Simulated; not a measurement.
# Gaps of armchair boron arsenide nanoribbons against width

Does the gap fall smoothly with the number N of dimer lines, or in families?

How it was computed: unnamed code, plane waves with PAW datasets, Fermi-Dirac smearing of 0.05 eV, hydrogen on the edges, 7 Å of vacuum, atoms and period relaxed under PBE; other functionals at the PBE geometry, HSE06 on a thin mesh without a band path.

The runs side by side:

| N | family | period (Å) | gap PBE (eV) | r2SCAN | HSE06 |
| --- | --- | --- | --- | --- | --- |
| 3 | 3p | 5.91 | 1.37 | 1.61 | 1.91 |
| 4 | 3p+1 | 5.89 | 1.62 | 1.84 | 2.14 |
| 5 | 3p+2 | 5.89 | 0.92 | - | - |
| 6 | 3p | 5.88 | 1.05 | - | - |
| 7 | 3p+1 | 5.87 | 1.24 | - | - |
| 8 | 3p+2 | 5.87 | 0.86 | - | - |
| 9 | 3p | 5.87 | 0.94 | - | - |
| 10 | 3p+1 | 5.87 | 1.05 | - | - |

What this shows: The PBE gap runs from 0.86 eV (N = 8) to 1.62 eV (N = 4). In the family 3p it goes from 1.37 eV at N = 3 to 0.94 eV at N = 9. In the family 3p+1 it goes from 1.62 eV at N = 4 to 1.05 eV at N = 10. In the family 3p+2 it goes from 0.92 eV at N = 5 to 0.86 eV at N = 8. The two unlike sites open a gap in the parent sheet, so no family closes; the order 3p+1 > 3p > 3p+2 of graphene ribbons shows in 2 of 2 complete triples. HSE06 widens the gap by a factor of 1.32 to 1.39.

Caveats: These are Kohn-Sham gaps of free ribbons; quasiparticle gaps are larger as a rule. No spin and no spin-orbit coupling. Runs on some systems are kept out of this data set and are not in the table, so it may lack members of the series.

Wall times in the study that this comes from, which may hold more runs than are used here, on shared hosts:

| run | level | formula | atoms | k-mesh | cutoff | hardware | runs | wall time |
| --- | --- | --- | --- | --- | --- | --- | --- | --- |
| cell relaxation | PBE | B3As3H4 | 10 | 1×1×14 | 420 eV | 8 threads of AMD EPYC 9R45 (Zen 5) | 1 | 3.4 s |
| SCF, transmission, bands and DOS | PBE | B3As3H4 | 10 | 1×1×14 | 420 eV | 8 threads of AMD EPYC 9R45 (Zen 5) | 1 | 32 s |
| SCF and bands | r2SCAN | B3As3H4 | 10 | 1×1×11 | 500 eV | 8 threads of AMD EPYC 9R45 (Zen 5) | 1 | 5 s |
| SCF | HSE06 | B3As3H4 | 10 | 1×1×6 | 420 eV | 8 threads of AMD EPYC 9R45 (Zen 5) | 1 | 10 s |
| cell relaxation | PBE | BAsH | 12 | 1×1×14 | 420 eV | 8 threads of Intel Xeon Platinum 8488C (Sapphire Rapids) | 1 | 9.7 s |
| SCF, transmission, bands and DOS | PBE | BAsH | 12 | 1×1×14 | 420 eV | 8 threads of Intel Xeon Platinum 8488C (Sapphire Rapids) | 1 | 2 min |
| SCF and bands | r2SCAN | BAsH | 12 | 1×1×11 | 500 eV | 8 threads of Intel Xeon Platinum 8488C (Sapphire Rapids) | 1 | 14 s |
| SCF | HSE06 | BAsH | 12 | 1×1×6 | 420 eV | 8 threads of Intel Xeon Platinum 8488C (Sapphire Rapids) | 1 | 23 s |
| cell relaxation | PBE | various | 14 to 24 | 1×1×14 | 420 eV | 4 threads of Arm Neoverse V1 | 4 | 36 s to 2 min each |
| SCF, bands and DOS | PBE | various | 14 to 24 | 1×1×14 | 420 eV | 4 threads of Arm Neoverse V1 | 4 | 68 s to 5.3 min each |
| cell relaxation | PBE | B3As3H2 | 16 | 1×1×14 | 420 eV | 4 threads of Intel Xeon Platinum 8559C (Emerald Rapids) | 1 | 23 s |
| SCF, bands and DOS | PBE | B3As3H2 | 16 | 1×1×14 | 420 eV | 4 threads of Intel Xeon Platinum 8559C (Emerald Rapids) | 1 | 39 s |
| cell relaxation | PBE | B7As7H4 | 18 | 1×1×14 | 420 eV | 4 threads of Arm Neoverse V2 | 1 | 48 s |
| SCF, bands and DOS | PBE | B7As7H4 | 18 | 1×1×14 | 420 eV | 4 threads of Arm Neoverse V2 | 1 | 1.8 min |
